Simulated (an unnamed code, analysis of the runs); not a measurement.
## From contact to tunnelling in a linear Re chain

Aim: how does the conductance of a linear Re chain fall as one bond is opened?

Calculated with the unnamed code; DFT PBEsol, plane waves, PAW; relaxation of a chain's period, in the first sound run; inputs show where later runs differ.

Most raw output is cut from this account.

### 1. Starting point

The cell holds 1 atom: 1 Re. Its edges and angles: a = 7.500 Å, b = 7.500 Å, c = 2.809 Å, α = 90.0°, β = 90.0°, γ = 90.0°. Vacuum lies along a and b. The structure's axis is c.

### 2. Relaxing the period

Band widths follow the bond lengths, so the chain is relaxed first. The atoms and the third cell vector are free; the box across stays fixed as vacuum. Moments are seeded so that a magnetic state can form if it lies lower. A Fermi-Dirac smearing is set since the result may be a metal. The pressure printed is a third of the stress's trace over the whole box, vacuum included; only the stress along the axis is relaxed.

input.yaml

```yaml
crystal:
  lattice:
    - [7.5, 0.0, 0.0]
    - [0.0, 7.5, 0.0]
    - [0.0, 0.0, 2.8086]
  atoms:
    - { symbol: Re, position: [0.5, 0.5, 0.0], spin: 2.0 }
magnetization:
  spin_polarized: true
kpoints:
  mp_grid: { grid: [1, 1, 29] }
scf:
  occupations: { method: fermi_dirac, width: 0.05 }
hamiltonian:
  xc: pbesol
relax:
  cell: { fix: [a, b, alpha, beta, gamma] }
  max_steps: 60
```

Run with:

```console
$ dft run input.yaml --threads 4 --pin off --max-ram 8192MiB --backend cpu --events-out ev --progress --plain --runs-dir out
```

The job ended after 11 s (4 threads of Arm Neoverse V2, shared host; peak memory 0.42 GiB).

The steps of the relaxation:

```csv
step,energy less that of the first step (eV),largest force component (eV/Å),pressure (GPa),volume (Å³)
1,0.0000,0.0000,-2.74,157.98
2,-0.3674,0.0000,-2.51,150.28
3,-0.6794,0.0000,-1.95,142.58
4,-0.8620,0.0000,-0.67,134.88
5,-0.8754,0.0000,-0.23,132.71
6,-1.0467,0.0000,-2.65,132.18
7,-1.2274,0.0000,0.32,124.48
8,-1.2306,0.0000,-0.18,125.42
9,-1.2307,0.0000,-0.12,125.30
10*,-1.2294,0.0000,-0.12,125.30
```

Relaxation steps marked * repeat the geometry before them on a plane-wave basis chosen anew for their cell, so energy and pressure can jump there.

```
cell as run  before  after   change
      c (Å)   2.809  2.227  -20.7 %
```

Final coordinates:

```xyz
1
Lattice="7.5000 0.0000 0.0000 0.0000 7.5000 0.0000 0.0000 0.0000 2.2275" Properties=species:S:1:pos:R:3
Re    3.7500    3.7500    0.0000
```

Numbers from this step:

```yaml
energy_at_zero_smearing: -10731.4515 eV
cell_length_along_the_wire: 2.227 Å
```

The cell's length comes to 2.227 Å with no moment. That is -21 % against the start, more than a small adjustment.

The cell shrank by 20.7 % in its periodic edges.

### 3. The wire at its relaxed period

This step: DFT PBEsol, plane waves, PAW; channels and complex bands of a perfect chain (unnamed code).

At the relaxed period the Bloch states of the perfect chain are found at each energy: those that move forward count the open channels, and those that decay describe how a disturbance dies away inside the wire itself. An energy step of 0.035 eV is under the 0.039 eV that the program asks for its thermal average at 300 K.

input.yaml, the sections that differ from step 2:

```yaml
crystal:
  lattice:
    - [7.5, 0.0, 0.0]
    - [0.0, 7.5, 0.0]
    - [0.0, 0.0, 2.2274928734]
  atoms:
    - { symbol: Re, position: [0.5, 0.5, 0.0] }
kpoints:
  mp_grid: { grid: [1, 1, 36] }
output:
  transmission:
    e_range: [-2, 2]
    de: 0.035
    kmesh: [1, 1]
    reduced_basis: true
    leads: [[0, 0]]
# scf, hamiltonian: as in step 2
# magnetization: removed
# relax: removed
```

Run time: 7.4 s. Hardware: 4 threads; peak memory 0.43 GiB; 24 s of CPU time.

This step gave:

```yaml
energy_at_zero_smearing: -10731.4352 eV
channels_at_the_energy_nearest_the_fermi_level_one_spin: 6
conductance_of_the_lead_as_this_run_defines_it: 6.000 G₀
band_gap: 0 eV
```

Table of open channels of the lead, one spin by energy, zero at the Fermi level:

energy (eV), open channels of the lead, one spin and a bar from the least value:
```
   -2.000       4.00 
   -1.790       4.00 
   -1.615       4.00 
   -1.405       4.00 
   -1.195       5.00 ###############
   -0.985       6.00 ##############################
   -0.810       6.00 ##############################
   -0.600       6.00 ##############################
   -0.390       6.00 ##############################
   -0.215       6.00 ##############################
   -0.005       6.00 ##############################
    0.205       6.00 ##############################
    0.415       6.00 ##############################
    0.590       6.00 ##############################
    0.800       6.00 ##############################
    1.010       6.00 ##############################
    1.185       4.00 
    1.395       4.00 
    1.605       4.00 
    1.815       4.00
```

The slowest values at each energy, most degenerate partners merged, listed up to 1.5 1/Å. Im kz of the slowest decaying states against energy, zero at the Fermi level:

```
energy (eV)  decay 1 (Å⁻¹)  decay 2 (Å⁻¹)  decay 3 (Å⁻¹)  decay 4 (Å⁻¹)
     -2.000          0.567          0.573           1.25           1.34
     -1.790          0.490          0.496           1.23           1.32
     -1.615          0.412          0.420           1.21           1.30
     -1.405          0.289          0.299           1.19           1.28
     -1.195         0.0191           1.16           1.26           1.41
     -0.985           1.14           1.24           1.39              -
     -0.810           1.12           1.22           1.38              -
     -0.600           1.09           1.19           1.36              -
     -0.390           1.06           1.17           1.34           1.49
     -0.215           1.04           1.15           1.32           1.48
     -0.005           1.01           1.13           1.30           1.46
      0.205          0.985           1.10           1.27           1.44
      0.415          0.956           1.08           1.25           1.42
      0.590          0.930           1.05           1.23           1.41
      0.800          0.899           1.03           1.21           1.39
      1.010          0.866          0.999           1.18           1.37
      1.185          0.104          0.106          0.837          0.976
      1.395          0.251          0.251          0.801          0.946
      1.605          0.332          0.332          0.763          0.916
      1.815          0.392          0.393          0.722          0.885
```

By hand: the program gives 8.2646 × 10^14 S/m² over the cell's cross-section of 56.25 Å² = 5.625 × 10^-19 m², so one cell conducts 4.649 × 10^-4 S. Divided by G0 = 2e²/h = 7.748 × 10^-5 S this is 6.00 G0, a resistance of 2.15 kΩ.

At the computed energy nearest the Fermi level there are 6 channels a spin, and the thermal average gives 6.00 G₀.

### 4. Transmission, stretch of the bond -0.2 Å, k-mesh 1×1×5

This step: DFT PBEsol, plane waves, PAW; transmission of a junction in a chain (unnamed code).

System of this step: linear Re chain. The cell holds 12 atoms: 12 Re. Its edges and angles: a = 7.500 Å, b = 7.500 Å, c = 26.530 Å, α = 90.0°, β = 90.0°, γ = 90.0°. Vacuum lies along a and b. The structure's axis is c.

The cell is now read as a scatterer between two semi-infinite leads, named by two sites one period apart. The scattering states in its self-consistent potential are matched to the leads' states at each energy. One point across is taken, as for a wire in vacuum.

input.yaml

```yaml
crystal:
  lattice:
    - [7.5, 0.0, 0.0]
    - [0.0, 7.5, 0.0]
    - [0.0, 0.0, 26.5299144808]
  atoms:
    - { symbol: Re, position: [0.5, 0.5, 0.0] }
    - { symbol: Re, position: [0.5, 0.5, 0.083961555] }
    - { symbol: Re, position: [0.5, 0.5, 0.16792311] }
    - { symbol: Re, position: [0.5, 0.5, 0.251884665] }
    - { symbol: Re, position: [0.5, 0.5, 0.33584622] }
    - { symbol: Re, position: [0.5, 0.5, 0.419807775] }
    - { symbol: Re, position: [0.5, 0.5, 0.49623067] }
    - { symbol: Re, position: [0.5, 0.5, 0.580192225] }
    - { symbol: Re, position: [0.5, 0.5, 0.66415378] }
    - { symbol: Re, position: [0.5, 0.5, 0.748115335] }
    - { symbol: Re, position: [0.5, 0.5, 0.83207689] }
    - { symbol: Re, position: [0.5, 0.5, 0.916038445] }
kpoints:
  mp_grid: { grid: [1, 1, 5] }
scf:
  occupations: { method: fermi_dirac, width: 0.05 }
hamiltonian:
  xc: pbesol
output:
  transmission:
    e_range: [-2, 2]
    de: 0.035
    kmesh: [1, 1]
    reduced_basis: true
    leads: [[11, 0]]
  dos: { projected: true, e_range: [-4, 3] }
  write_potential: true
  write_density: true
  volumetric_format: npy
```

Wall time 34 s (4 threads); peak memory 2.4 GiB; 2.1 min of CPU time.

This step gave:

```yaml
energy_at_zero_smearing: -128776.8528 eV
transmission_at_the_energy_nearest_the_fermi_level_one_spin: 5.689
step_of_the_lead_s_hamiltonian: 6.5 meV
conductance_of_the_junction: 5.688 G₀
```

The transmission, one spin by energy, zero at the Fermi level:

| energy (eV) | transmission, one spin |
| --- | --- |
| -2.000 | 3.40 |
| -1.895 | 3.46 |
| -1.790 | 3.50 |
| -1.685 | 3.54 |
| -1.615 | 3.56 |
| -1.510 | 3.59 |
| -1.405 | 3.61 |
| -1.300 | 3.64 |
| -1.195 | 4.09 |
| -1.090 | 4.54 |
| -0.985 | 4.84 |
| -0.915 | 4.97 |
| -0.810 | 5.07 |
| -0.705 | 5.12 |
| -0.600 | 5.18 |
| -0.495 | 5.26 |
| -0.390 | 5.37 |
| -0.285 | 5.49 |
| -0.215 | 5.56 |
| -0.110 | 5.64 |
| -0.005 | 5.69 |
| 0.100 | 5.71 |
| 0.135 | 5.71 |
| 0.205 | 5.71 |
| 0.310 | 5.69 |
| 0.415 | 5.65 |
| 0.485 | 5.62 |
| 0.590 | 5.58 |
| 0.695 | 5.53 |
| 0.800 | 5.47 |
| 0.905 | 5.35 |
| 1.010 | 5.06 |
| 1.115 | 3.78 |
| 1.185 | 3.74 |
| 1.290 | 3.73 |
| 1.395 | 3.71 |
| 1.500 | 3.69 |
| 1.605 | 3.65 |
| 1.710 | 3.60 |
| 1.815 | 3.52 |
| 1.885 | 3.42 |

The open channels of the lead, one spin by energy, zero at the Fermi level:

```csv
energy (eV),"open channels of the lead, one spin"
-2.000,4
-1.790,4
-1.615,4
-1.405,4
-1.195,6
-0.985,6
-0.810,6
-0.600,6
-0.390,6
-0.215,6
-0.005,6
0.205,6
0.415,6
0.590,6
0.800,6
1.010,6
1.185,4
1.395,4
1.605,4
1.815,4
```

Projected DOS an atom over height of the atomic layer and energy from the Fermi level. Layers: Re Re Re Re Re Re Re Re Re Re Re Re (hydrogen named only where alone); broadened by a Gaussian of 0.15 eV, since few k-points sample the long cell.

Ten even steps from '0' (0.39 states/eV) to '9' (3.93 states/eV), each cell a mean:
```
111123321111
444456654444
556544445655
535543345535
333442244333
343352253343
444352253444
444352253444
454562265454
656752257656
778644446877
443349943344
121235532121
212220022212
222210012222
242211112242
120123321021
000111111000
100210012001
101200002101
013200002310
333200002333
```
Columns: height of the atomic layer (Å) from 0 to 24.3; rows upwards: energy from the Fermi level (eV) from -3.98 to 1.47.

By hand: the program gives 7.8347 × 10^14 S/m² over the cell's cross-section of 56.25 Å² = 5.625 × 10^-19 m², so one cell conducts 4.407 × 10^-4 S. Divided by G0 = 2e²/h = 7.748 × 10^-5 S this is 5.69 G0, a resistance of 2.27 kΩ.

The conductance is 5.69 G₀, with 6 channels a spin open in the lead. The lead's Hamiltonian steps by 6.5 meV, which the program lets pass, though it counts in the error estimate.

### 5. The open system, stretch of the bond 0.3 Å, k-mesh 1×1×5

The bond is now opened by 0.3 Å, the other bonds kept.

The cell differs from the one that the last finished run ended in (c 26.530 → 27.030 Å).

input.yaml, the sections that differ from step 4:

```yaml
crystal:
  lattice:
    - [7.5, 0.0, 0.0]
    - [0.0, 7.5, 0.0]
    - [0.0, 0.0, 27.0299144808]
  atoms:
    - { symbol: Re, position: [0.5, 0.5, 0.0] }
    - { symbol: Re, position: [0.5, 0.5, 0.082408432] }
    - { symbol: Re, position: [0.5, 0.5, 0.164816864] }
    - { symbol: Re, position: [0.5, 0.5, 0.247225296] }
    - { symbol: Re, position: [0.5, 0.5, 0.329633729] }
    - { symbol: Re, position: [0.5, 0.5, 0.412042161] }
    - { symbol: Re, position: [0.5, 0.5, 0.505549407] }
    - { symbol: Re, position: [0.5, 0.5, 0.587957839] }
    - { symbol: Re, position: [0.5, 0.5, 0.670366271] }
    - { symbol: Re, position: [0.5, 0.5, 0.752774704] }
    - { symbol: Re, position: [0.5, 0.5, 0.835183136] }
    - { symbol: Re, position: [0.5, 0.5, 0.917591568] }
# kpoints, scf, hamiltonian, output: as in step 4
```

The job ended after 34 s (4 threads; peak memory 2.4 GiB; 2.1 min of CPU time).

Numbers from this step:

- energy at zero smearing: -128776.8810 eV
- transmission at the energy nearest the Fermi level, one spin: 5.195
- step of the lead's Hamiltonian: 9 meV
- conductance of the junction: 5.193 G₀

Table of transmission, one spin by energy, zero at the Fermi level:

```csv
energy (eV),"transmission, one spin"
-2.000,2.75
-1.790,2.92
-1.615,3.01
-1.405,3.11
-1.195,3.44
-0.985,4.14
-0.810,4.42
-0.600,4.49
-0.390,4.64
-0.215,4.91
-0.005,5.20
0.135,5.25
0.205,5.23
0.415,5.06
0.590,4.88
0.800,4.64
1.010,4.09
1.185,3.46
1.395,3.42
1.605,3.36
1.815,3.23
```

Projected DOS an atom over height of the atomic layer and energy from the Fermi level. Layers: Re Re Re Re Re Re Re Re Re Re Re Re (hydrogen named only where alone); broadened by a Gaussian of 0.15 eV, since few k-points sample the long cell.

Values in states/eV, 22 rows by 12 columns, each cell a mean:
```
0.73 0.68 0.77 0.76 0.56 0.56 0.76 0.77 0.68 0.73 0.74 0.74
2.37 2.18 2.18 1.95 1.54 1.54 1.95 2.18 2.18 2.37 2.28 2.28
2.49 2.36 2.79 2.92 2.30 2.30 2.92 2.79 2.36 2.49 2.44 2.44
2.46 1.83 1.65 2.63 2.62 2.62 2.63 1.65 1.83 2.46 1.88 1.88
1.85 2.10 1.43 1.80 2.65 2.65 1.80 1.43 2.10 1.85 1.76 1.76
1.42 2.04 1.84 1.29 2.70 2.70 1.29 1.84 2.04 1.42 1.91 1.91
1.86 1.88 2.23 1.34 2.87 2.87 1.34 2.23 1.88 1.86 1.97 1.97
1.83 1.86 2.13 1.27 2.71 2.71 1.27 2.13 1.86 1.83 1.93 1.93
2.09 2.31 1.94 1.93 2.85 2.85 1.93 1.94 2.31 2.09 2.12 2.12
2.97 2.33 2.68 3.25 3.07 3.07 3.25 2.68 2.33 2.97 2.58 2.58
3.07 3.02 3.51 3.23 2.44 2.44 3.23 3.51 3.02 3.07 3.08 3.08
1.69 1.95 1.67 1.39 1.38 1.38 1.39 1.67 1.95 1.69 1.86 1.86
1.31 1.10 1.20 0.96 1.58 1.58 0.96 1.20 1.10 1.31 1.12 1.12
1.22 0.75 0.99 1.06 1.34 1.34 1.06 0.99 0.75 1.22 0.91 0.91
0.94 1.37 1.27 1.58 1.19 1.19 1.58 1.27 1.37 0.94 1.41 1.41
1.22 2.21 1.46 1.50 1.42 1.42 1.50 1.46 2.21 1.22 1.75 1.75
0.72 1.05 0.61 0.68 0.84 0.84 0.68 0.61 1.05 0.72 0.91 0.91
1.10 0.68 0.35 1.02 0.86 0.86 1.02 0.35 0.68 1.10 0.50 0.50
1.02 0.66 0.38 1.01 0.95 0.95 1.01 0.38 0.66 1.02 0.55 0.55
0.59 0.36 0.92 1.36 0.73 0.73 1.36 0.92 0.36 0.59 1.10 1.10
0.76 0.82 1.38 1.56 0.77 0.77 1.56 1.38 0.82 0.76 1.00 1.00
1.17 1.80 1.98 1.62 0.80 0.80 1.62 1.98 1.80 1.17 0.57 0.57
```
Columns: height of the atomic layer (Å) from 2.23 to 27.0 (not evenly spaced); rows upwards: energy from the Fermi level (eV) from -3.98 to 1.47.

The conductance is 5.19 G₀, with 6 channels a spin open in the lead. The conductance is 0.91 times that of the last run that gave one. The lead's Hamiltonian steps by 9.0 meV, which the program lets pass, though it counts in the error estimate.

### 6. Landauer integrals

This step: Landauer integrals over the computed T(E), interpolated linearly between its energies (analysis of the runs above).

Conductance and thermopower are moments of T(E) over the thermal window; sliding the window along E stands for a gate that leaves T(E) rigid.

Numbers from this step:

* conductance at 300 K, interpolated from T(E): 5.192 G₀
* thermopower at 300 K: -1.080 μV/K
* Lorenz number over L0: 0.9953

T(E) held rigid; rough near sharp steps of T(E). Table of conductance at 300 K by shift of the leads' level:

shift of the leads' level (eV), conductance at 300 K (G₀) and a bar from the least value:
```
    -1.65       2.99 
    -1.55       3.04 #
    -1.40       3.11 ##
    -1.30       3.17 ##
    -1.20       3.44 ######
    -1.10       3.86 ############
    -0.95       4.21 ################
    -0.85       4.37 ##################
    -0.75       4.45 ###################
    -0.65       4.48 ####################
    -0.50       4.53 #####################
    -0.40       4.63 ######################
    -0.30       4.77 ########################
    -0.15       5.01 ###########################
    -0.05       5.15 #############################
     0.05       5.22 ##############################
     0.15       5.24 ##############################
     0.30       5.17 #############################
     0.40       5.07 ############################
     0.50       4.97 ##########################
     0.65       4.82 ########################
     0.75       4.71 #######################
     0.85       4.53 #####################
     0.95       4.28 #################
     1.10       3.66 #########
     1.20       3.46 ######
     1.30       3.44 ######
     1.40       3.42 ######
     1.55       3.38 #####
     1.65       3.34 #####
```

T(E) held rigid; rough near sharp steps of T(E). Table of thermopower at 300 K by shift of the leads' level:

shift of the leads' level (eV), thermopower at 300 K (μV/K) and a bar from the least value:
```
     -1.6      -1.17 ###############
     -1.4      -1.12 ###############
     -1.2      -9.26 
     -1.0      -3.75 ##########
     -0.8      -1.35 ###############
     -0.6      -0.49 ################
     -0.4      -1.88 ##############
     -0.2      -2.42 #############
      0.0      -1.08 ###############
      0.2       0.53 ##################
      0.4       1.44 ####################
      0.6       1.50 ####################
      0.8       2.70 ######################
      1.0       6.69 ##############################
      1.2       1.22 ####################
      1.4       0.49 ##################
      1.6       0.88 ###################
```

The two levels move by half the bias each and T(E) is held rigid. Table of current from the zero-bias T(E) by bias:

```
bias (V)  current from the zero-bias T(E) (μA)
   0.000                                     0
   0.100                                  40.2
   0.200                                  80.3
   0.300                                   120
   0.400                                   160
   0.500                                   199
   0.600                                   238
   0.700                                   276
   0.800                                   314
   0.900                                   351
   1.000                                   388
   1.100                                   425
   1.200                                   461
   1.300                                   497
   1.400                                   533
   1.500                                   569
   1.600                                   604
   1.700                                   639
   1.800                                   673
   1.900                                   706
   2.000                                   739
```

By hand, Mott's formula: S = −(π²k²T/3e) d ln T/dE, and π²k²T/3e = 7.33 μV/K × eV at 300 K. The computed T is 5.12 at -0.075 eV and 5.24 at +0.065 eV, so d ln T/dE ≈ 0.154 per eV and S ≈ -1.13 μV/K, against -1.08 from the integrals.

The thermopower is -1.08 μV/K. The Lorenz ratio is 1.00, where the Wiedemann-Franz law gives 1. Moving the level by up to 0.1 eV either way gives -1.9 to -0.22 μV/K.

### 7. The open system, stretch of the bond 0.7 Å, k-mesh 1×1×5

This step: DFT PBEsol, plane waves, PAW; transmission of a junction in a chain (unnamed code).

The bond is now opened by 0.7 Å, the other bonds kept.

The cell differs from the one that the last finished run ended in (c 27.030 → 27.430 Å).

input.yaml, the sections that differ from step 5:

```yaml
crystal:
  lattice:
    - [7.5, 0.0, 0.0]
    - [0.0, 7.5, 0.0]
    - [0.0, 0.0, 27.4299144808]
  atoms:
    - { symbol: Re, position: [0.5, 0.5, 0.0] }
    - { symbol: Re, position: [0.5, 0.5, 0.081206701] }
    - { symbol: Re, position: [0.5, 0.5, 0.162413403] }
    - { symbol: Re, position: [0.5, 0.5, 0.243620104] }
    - { symbol: Re, position: [0.5, 0.5, 0.324826805] }
    - { symbol: Re, position: [0.5, 0.5, 0.406033507] }
    - { symbol: Re, position: [0.5, 0.5, 0.512759792] }
    - { symbol: Re, position: [0.5, 0.5, 0.593966493] }
    - { symbol: Re, position: [0.5, 0.5, 0.675173195] }
    - { symbol: Re, position: [0.5, 0.5, 0.756379896] }
    - { symbol: Re, position: [0.5, 0.5, 0.837586597] }
    - { symbol: Re, position: [0.5, 0.5, 0.918793299] }
# kpoints, scf, hamiltonian, output: as in step 5
```

The job ended after 35 s (4 threads; peak memory 2.5 GiB).

The conductance is 2.99 G₀, with 6 channels a spin open in the lead. The conductance is 0.58 times that of the last run that gave one. The lead's Hamiltonian steps by 14.6 meV, which the program lets pass, though it counts in the error estimate.

[end of part 1 of 2]

[Logs are printed without paths, hosts, clocks, repeated set-up lines and the standing remarks that a program may print on its own settings, such as how far it seeks lower states.]

[Hosts, paths, dates, database ids (printed as entryN), source tags and the programs' standing remarks are cut or masked in the printed files.]
